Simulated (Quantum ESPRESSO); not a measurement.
# 1T-SnS2, 1 layer, rectangular cell: a series in strain along the second axis, part 6 of 7

What law, if any, do the results for 1T-SnS2, 1 layer, rectangular cell follow against strain along the second axis?

Quantum ESPRESSO 7.5; plane-wave DFT, PBE, GBRV ultrasoft pseudopotentials.

So far. Step 6 (Bands along a path, -4 %): Along this path the valence top lies near Γ and the conduction bottom at Γ. Step 7 (Relaxing the ions, -3 %): The relaxation lowers the energy by 1 meV an atom.

### 9. Relaxation with pw.x, 3 %

File m7.relax.in:

```
&control
  prefix = 'm7.relax'
  outdir = './out'
  pseudo_dir = './pseudo'
  nstep = 40
  forc_conv_thr = 0.0003
  calculation = 'relax'
  tstress = .true.
/
&system
  ibrav = 0
  nat = 6
  ntyp = 2
  ecutwfc = 50
  ecutrho = 250
  occupations = 'smearing'
  smearing = 'fd'
  degauss = 0.002
/
&electrons
  conv_thr = 1e-09
  mixing_beta = 0.4
  electron_maxstep = 120
  mixing_mode = 'plain'
/
&ions
/
ATOMIC_SPECIES
  S   32.0600  s_pbe_v1.4.uspp.F.UPF
  Sn  118.7100  sn_pbe_v1.4.uspp.F.UPF
CELL_PARAMETERS angstrom
  3.67907694100000 0.00000000000000 0.00000000000000
  0.00000000000000 6.56334689144000 0.00000000000000
  0.00000000000000 0.00000000000000 16.81516684300000
ATOMIC_POSITIONS crystal
  S   0.500000000000 0.166717881100 0.411624901900
  S   0.000000000100 0.666717886100 0.411624856900
  Sn  0.000000000000 0.000000000000 0.500000000000
  Sn  0.500000000000 0.500000000000 0.500000000000
  S   0.000000000000 0.333282113900 0.588375143100
  S   0.500000000000 0.833282118900 0.588375098100
K_POINTS automatic
  8 4 1 0 0 0
```

On the command line:

```bash
$ OMP_NUM_THREADS=1 mpirun -n 4 pw.x -nk 2 -in m7.relax.in > m7.relax.out
```

What it wrote:

```text
[banner, memory and clock lines left out]
Program PWSCF v.7.5 starts
[...]
Message from routine setup:
[...]
number of electrons       =        52.00
     number of Kohn-Sham states=           31
     kinetic-energy cutoff     =      50.0000  Ry
     charge density cutoff     =     250.0000  Ry
[...]
number of k points=    15  Fermi-Dirac smearing, width (Ry)=  0.0020
[...]
Dense  grid:   182935 G-vectors     FFT dimensions: (  36,  64, 160)
[...]
negative rho (up, down):  2.683E-04 0.000E+00
     Starting wfcs are   34 randomized atomic wfcs
[...]
negative rho (up, down):  9.046E-05 0.000E+00
[...]
estimated scf accuracy    <       1.11659563 Ry
[...]
negative rho (up, down):  1.890E-04 0.000E+00
[...]
estimated scf accuracy    <       0.16587434 Ry
[...]
negative rho (up, down):  3.121E-04 0.000E+00
[...]
estimated scf accuracy    <       0.02034130 Ry
[...]
negative rho (up, down):  3.982E-04 0.000E+00
[...]
estimated scf accuracy    <       0.00490643 Ry
[...]
negative rho (up, down):  4.329E-04 0.000E+00
[...]
estimated scf accuracy    <       0.00290729 Ry
[...]
negative rho (up, down):  4.517E-04 0.000E+00
[...]
estimated scf accuracy    <       0.00017709 Ry
[...]
negative rho (up, down):  4.572E-04 0.000E+00
[...]
estimated scf accuracy    <       0.00009764 Ry
[...]
negative rho (up, down):  4.601E-04 0.000E+00
[...]
estimated scf accuracy    <       0.00003185 Ry
[...]
negative rho (up, down):  4.618E-04 0.000E+00
[...]
estimated scf accuracy    <       0.00000097 Ry
[...]
negative rho (up, down):  4.627E-04 0.000E+00
[...]
estimated scf accuracy    <       0.00000025 Ry
[...]
negative rho (up, down):  4.634E-04 0.000E+00
[...]
estimated scf accuracy    <       0.00000021 Ry
[...]
negative rho (up, down):  4.638E-04 0.000E+00
[...]
estimated scf accuracy    <       0.00000002 Ry
[...]
negative rho (up, down):  4.640E-04 0.000E+00
[...]
estimated scf accuracy    <          3.8E-09 Ry
[...]
negative rho (up, down):  4.643E-04 0.000E+00
[...]
the Fermi energy is    -1.5811 ev
!    total energy              =    -415.04534498 Ry
     estimated scf accuracy    <          3.1E-10 Ry
     smearing contrib. (-TS)   =      -0.00000000 Ry
     internal energy E=F+TS    =    -415.04534498 Ry
[...]
one-electron contribution =   -1340.02704287 Ry
     hartree contribution      =     683.47737089 Ry
     xc contribution           =    -119.75927221 Ry
     ewald contribution        =     361.26359922 Ry
     convergence has been achieved in  14 iterations
     negative rho (up, down):  4.643E-04 0.000E+00
[...]
Total force =     0.014357     Total SCF correction =     0.000050
[...]
negative rho (up, down):  4.643E-04 0.000E+00
[...]
negative rho (up, down):  4.654E-04 0.000E+00
[...]
negative rho (up, down):  4.651E-04 0.000E+00
[...]
estimated scf accuracy    <       0.00000448 Ry
[...]
negative rho (up, down):  4.649E-04 0.000E+00
[...]
estimated scf accuracy    <       0.00000085 Ry
[...]
negative rho (up, down):  4.647E-04 0.000E+00
[...]
estimated scf accuracy    <       0.00000008 Ry
[...]
negative rho (up, down):  4.647E-04 0.000E+00
[...]
estimated scf accuracy    <       0.00000001 Ry
[...]
negative rho (up, down):  4.646E-04 0.000E+00
[...]
estimated scf accuracy    <          1.5E-09 Ry
[...]
negative rho (up, down):  4.646E-04 0.000E+00
[...]
the Fermi energy is    -1.7880 ev
!    total energy              =    -415.04553047 Ry
     estimated scf accuracy    <          4.7E-10 Ry
     smearing contrib. (-TS)   =      -0.00000000 Ry
     internal energy E=F+TS    =    -415.04553047 Ry
[...]
one-electron contribution =   -1341.35309912 Ry
     hartree contribution      =     684.13757989 Ry
     xc contribution           =    -119.76684706 Ry
     ewald contribution        =     361.93683582 Ry
     convergence has been achieved in   6 iterations
     negative rho (up, down):  4.646E-04 0.000E+00
[...]
Total force =     0.011471     Total SCF correction =     0.000015
[...]
negative rho (up, down):  4.646E-04 0.000E+00
[...]
negative rho (up, down):  4.658E-04 0.000E+00
[...]
negative rho (up, down):  4.655E-04 0.000E+00
[...]
estimated scf accuracy    <       0.00000546 Ry
[...]
negative rho (up, down):  4.653E-04 0.000E+00
[...]
estimated scf accuracy    <       0.00000103 Ry
[...]
negative rho (up, down):  4.651E-04 0.000E+00
[...]
estimated scf accuracy    <       0.00000011 Ry
[...]
negative rho (up, down):  4.651E-04 0.000E+00
[...]
estimated scf accuracy    <       0.00000002 Ry
[...]
negative rho (up, down):  4.650E-04 0.000E+00
[...]
estimated scf accuracy    <          1.8E-09 Ry
[...]
negative rho (up, down):  4.650E-04 0.000E+00
[...]
estimated scf accuracy    <          5.2E-10 Ry
[...]
negative rho (up, down):  4.650E-04 0.000E+00
[...]
estimated scf accuracy    <          1.4E-10 Ry
[...]
negative rho (up, down):  4.650E-04 0.000E+00
[...]
the Fermi energy is    -1.7764 ev
!    total energy              =    -415.04568641 Ry
     estimated scf accuracy    <          1.3E-11 Ry
     smearing contrib. (-TS)   =      -0.00000000 Ry
     internal energy E=F+TS    =    -415.04568641 Ry
[...]
one-electron contribution =   -1342.81097529 Ry
     hartree contribution      =     684.86327981 Ry
     xc contribution           =    -119.77520691 Ry
     ewald contribution        =     362.67721598 Ry
     convergence has been achieved in   8 iterations
     negative rho (up, down):  4.650E-04 0.000E+00
[...]
Total force =     0.008272     Total SCF correction =     0.000004
[...]
negative rho (up, down):  4.650E-04 0.000E+00
[...]
negative rho (up, down):  4.669E-04 0.000E+00
[...]
negative rho (up, down):  4.664E-04 0.000E+00
[...]
estimated scf accuracy    <       0.00001258 Ry
[...]
negative rho (up, down):  4.660E-04 0.000E+00
[...]
estimated scf accuracy    <       0.00000228 Ry
[...]
negative rho (up, down):  4.658E-04 0.000E+00
[...]
estimated scf accuracy    <       0.00000030 Ry
[...]
negative rho (up, down):  4.657E-04 0.000E+00
[...]
estimated scf accuracy    <       0.00000003 Ry
[...]
negative rho (up, down):  4.657E-04 0.000E+00
[...]
estimated scf accuracy    <          3.4E-09 Ry
[...]
negative rho (up, down):  4.657E-04 0.000E+00
[...]
estimated scf accuracy    <          2.9E-10 Ry
[...]
negative rho (up, down):  4.657E-04 0.000E+00
[...]
estimated scf accuracy    <          3.8E-11 Ry
[...]
negative rho (up, down):  4.657E-04 0.000E+00
[...]
the Fermi energy is    -1.7582 ev
!    total energy              =    -415.04582527 Ry
     estimated scf accuracy    <          5.2E-12 Ry
     smearing contrib. (-TS)   =      -0.00000000 Ry
     internal energy E=F+TS    =    -415.04582527 Ry
[...]
one-electron contribution =   -1344.99660347 Ry
     hartree contribution      =     685.95119077 Ry
     xc contribution           =    -119.78776565 Ry
     ewald contribution        =     363.78735309 Ry
     convergence has been achieved in   8 iterations
     negative rho (up, down):  4.657E-04 0.000E+00
[...]
Total force =     0.003445     Total SCF correction =     0.000002
[...]
negative rho (up, down):  4.657E-04 0.000E+00
[...]
negative rho (up, down):  4.669E-04 0.000E+00
[...]
negative rho (up, down):  4.666E-04 0.000E+00
[...]
estimated scf accuracy    <       0.00000622 Ry
[...]
negative rho (up, down):  4.664E-04 0.000E+00
[...]
estimated scf accuracy    <       0.00000118 Ry
[...]
negative rho (up, down):  4.663E-04 0.000E+00
[...]
estimated scf accuracy    <       0.00000012 Ry
[...]
negative rho (up, down):  4.662E-04 0.000E+00
[...]
estimated scf accuracy    <       0.00000002 Ry
[...]
negative rho (up, down):  4.662E-04 0.000E+00
[...]
estimated scf accuracy    <          1.6E-09 Ry
[...]
negative rho (up, down):  4.662E-04 0.000E+00
[...]
estimated scf accuracy    <          3.5E-10 Ry
[...]
negative rho (up, down):  4.661E-04 0.000E+00
[...]
estimated scf accuracy    <          3.0E-11 Ry
[...]
negative rho (up, down):  4.661E-04 0.000E+00
[...]
estimated scf accuracy    <          1.7E-11 Ry
[...]
negative rho (up, down):  4.661E-04 0.000E+00
[...]
the Fermi energy is    -1.7450 ev
!    total energy              =    -415.04585423 Ry
     estimated scf accuracy    <          6.5E-13 Ry
     smearing contrib. (-TS)   =      -0.00000000 Ry
     internal energy E=F+TS    =    -415.04585423 Ry
[...]
one-electron contribution =   -1346.55458968 Ry
     hartree contribution      =     686.72672884 Ry
     xc contribution           =    -119.79675040 Ry
     ewald contribution        =     364.57875701 Ry
     convergence has been achieved in   9 iterations
     negative rho (up, down):  4.661E-04 0.000E+00
[...]
Total force =     0.000152     Total SCF correction =     0.000002
[...]
negative rho (up, down):  4.661E-04 0.000E+00
[...]
```

Run time: 4.4 min. Hardware: 4 MPI ranks of Arm Neoverse V1, shared host; peak memory 1.1 GiB; 18 min of CPU time.

The steps of the relaxation:

```
step  energy less that of the first step (eV)  largest force (eV/Å)
   1                                   0.0000                0.1846
   2                                  -0.0025                0.1475
   3                                  -0.0046                0.1063
   4                                  -0.0065                0.0443
   5                                  -0.0069                0.0020
```

The atoms that moved most (Å):

```
atom     dx      dy      dz  length
  S2  0.000  -0.001   0.019   0.019
  S5  0.000   0.001  -0.019   0.019
  S6  0.000   0.001  -0.019   0.019
  S1  0.000  -0.001   0.019   0.019
```

The relaxed structure:

```xyz
6
Lattice="3.6791 0.0000 0.0000 0.0000 6.5633 0.0000 0.0000 0.0000 16.8152" Properties=species:S:1:pos:R:3
S     1.8395    1.0931    6.9402
S     0.0000    4.3748    6.9402
Sn    0.0000    0.0000    8.4076
Sn    1.8395    3.2817    8.4076
S     0.0000    2.1886    9.8749
S     1.8395    5.4702    9.8749
```

The relaxation lowers the energy by 1 meV an atom.

Numbers from this step:

* free energy: -5646.9865 eV
* Fermi energy: -1.745 eV

### 10. Ground state, 3 %

File m7.scf.in:

```
&control
  prefix = 'm7.scf'
  outdir = './out'
  pseudo_dir = './pseudo'
  calculation = 'scf'
  tprnfor = .true.
/
&system
  ibrav = 0
  nat = 6
  ntyp = 2
  ecutwfc = 40
  ecutrho = 200
  occupations = 'smearing'
  smearing = 'fd'
  degauss = 0.002
  nbnd = 30
/
&electrons
  conv_thr = 1e-09
  mixing_beta = 0.4
  electron_maxstep = 120
  mixing_mode = 'plain'
/
ATOMIC_SPECIES
  S   32.0600  s_pbe_v1.4.uspp.F.UPF
  Sn  118.7100  sn_pbe_v1.4.uspp.F.UPF
CELL_PARAMETERS angstrom
  3.67907694100000 0.00000000000000 0.00000000000000
  0.00000000000000 6.56334689144000 0.00000000000000
  0.00000000000000 0.00000000000000 16.81516684300000
ATOMIC_POSITIONS crystal
  S   0.500000000000 0.166549472500 0.412736073900
  S   0.000000000100 0.666549443900 0.412736054700
  Sn  0.000000000000 0.000000000000 0.500000000000
  Sn  0.500000000000 0.500000000000 0.500000000000
  S   0.000000000000 0.333450556100 0.587263945300
  S   0.500000000000 0.833450527500 0.587263926100
K_POINTS automatic
  8 4 1 0 0 0
```

On the command line:

```bash
$ OMP_NUM_THREADS=1 mpirun -n 4 pw.x -nk 2 -in m7.scf.in > m7.scf.out
```

What it wrote:

```text
[banner, memory and clock lines left out]
Program PWSCF v.7.5 starts
[...]
Message from routine setup:
[...]
number of electrons       =        52.00
     number of Kohn-Sham states=           30
     kinetic-energy cutoff     =      40.0000  Ry
     charge density cutoff     =     200.0000  Ry
[...]
number of k points=    15  Fermi-Dirac smearing, width (Ry)=  0.0020
[...]
Dense  grid:   130799 G-vectors     FFT dimensions: (  32,  60, 144)
[...]
negative rho (up, down):  2.914E-04 0.000E+00
     Starting wfcs are   34 randomized atomic wfcs
[...]
negative rho (up, down):  5.031E-06 0.000E+00
[...]
estimated scf accuracy    <       1.13322072 Ry
[...]
negative rho (up, down):  3.408E-07 0.000E+00
[...]
estimated scf accuracy    <       0.16315750 Ry
[...]
negative rho (up, down):  1.352E-06 0.000E+00
[...]
estimated scf accuracy    <       0.02099765 Ry
[...]
negative rho (up, down):  3.694E-05 0.000E+00
[...]
estimated scf accuracy    <       0.00519151 Ry
[...]
negative rho (up, down):  4.864E-05 0.000E+00
[...]
estimated scf accuracy    <       0.00410202 Ry
[...]
negative rho (up, down):  6.140E-05 0.000E+00
[...]
estimated scf accuracy    <       0.00014321 Ry
[...]
negative rho (up, down):  6.487E-05 0.000E+00
[...]
estimated scf accuracy    <       0.00013976 Ry
[...]
negative rho (up, down):  6.770E-05 0.000E+00
[...]
estimated scf accuracy    <       0.00001213 Ry
[...]
negative rho (up, down):  6.973E-05 0.000E+00
[...]
estimated scf accuracy    <       0.00000027 Ry
[...]
negative rho (up, down):  7.089E-05 0.000E+00
[...]
estimated scf accuracy    <       0.00000072 Ry
[...]
negative rho (up, down):  7.162E-05 0.000E+00
[...]
estimated scf accuracy    <       0.00000049 Ry
[...]
negative rho (up, down):  7.210E-05 0.000E+00
[...]
estimated scf accuracy    <       0.00000002 Ry
[...]
negative rho (up, down):  7.237E-05 0.000E+00
[...]
estimated scf accuracy    <       0.00000001 Ry
[...]
negative rho (up, down):  7.279E-05 0.000E+00
[...]
the Fermi energy is    -1.6726 ev
!    total energy              =    -415.03306899 Ry
     estimated scf accuracy    <          2.1E-10 Ry
     smearing contrib. (-TS)   =      -0.00000000 Ry
     internal energy E=F+TS    =    -415.03306899 Ry
[...]
one-electron contribution =   -1346.54658118 Ry
     hartree contribution      =     686.73403120 Ry
     xc contribution           =    -119.79927592 Ry
     ewald contribution        =     364.57875692 Ry
     convergence has been achieved in  14 iterations
     negative rho (up, down):  7.279E-05 0.000E+00
[...]
Total force =     0.000199     Total SCF correction =     0.000036
[...]
```

Elapsed: 56 s, on 4 MPI ranks; peak memory 0.81 GiB; 3.7 min of CPU time.

Numbers from this step:

```
free energy                          : -5646.8126 eV
Fermi energy                         : -1.673 eV
valence top, on the run's zero       : -2.408 eV
conduction bottom, on the run's zero : -0.9504 eV
gap by band count                    : 1.458 eV
```

(Part 6 of 7 ends here.)

[Logs are printed without paths, hosts, clocks, repeated set-up lines and the standing remarks that a program may print on its own settings, such as how far it seeks lower states.]

[Hosts, paths, dates, database ids (printed as entryN), source tags and the programs' standing remarks are cut or masked in the printed files.]

[Maps of the electrostatic potential energy from the unnamed code leave out the sawtooth potential of an applied field or a dipole correction, so their vacuum need not be flat; planar profiles and work functions include it.]
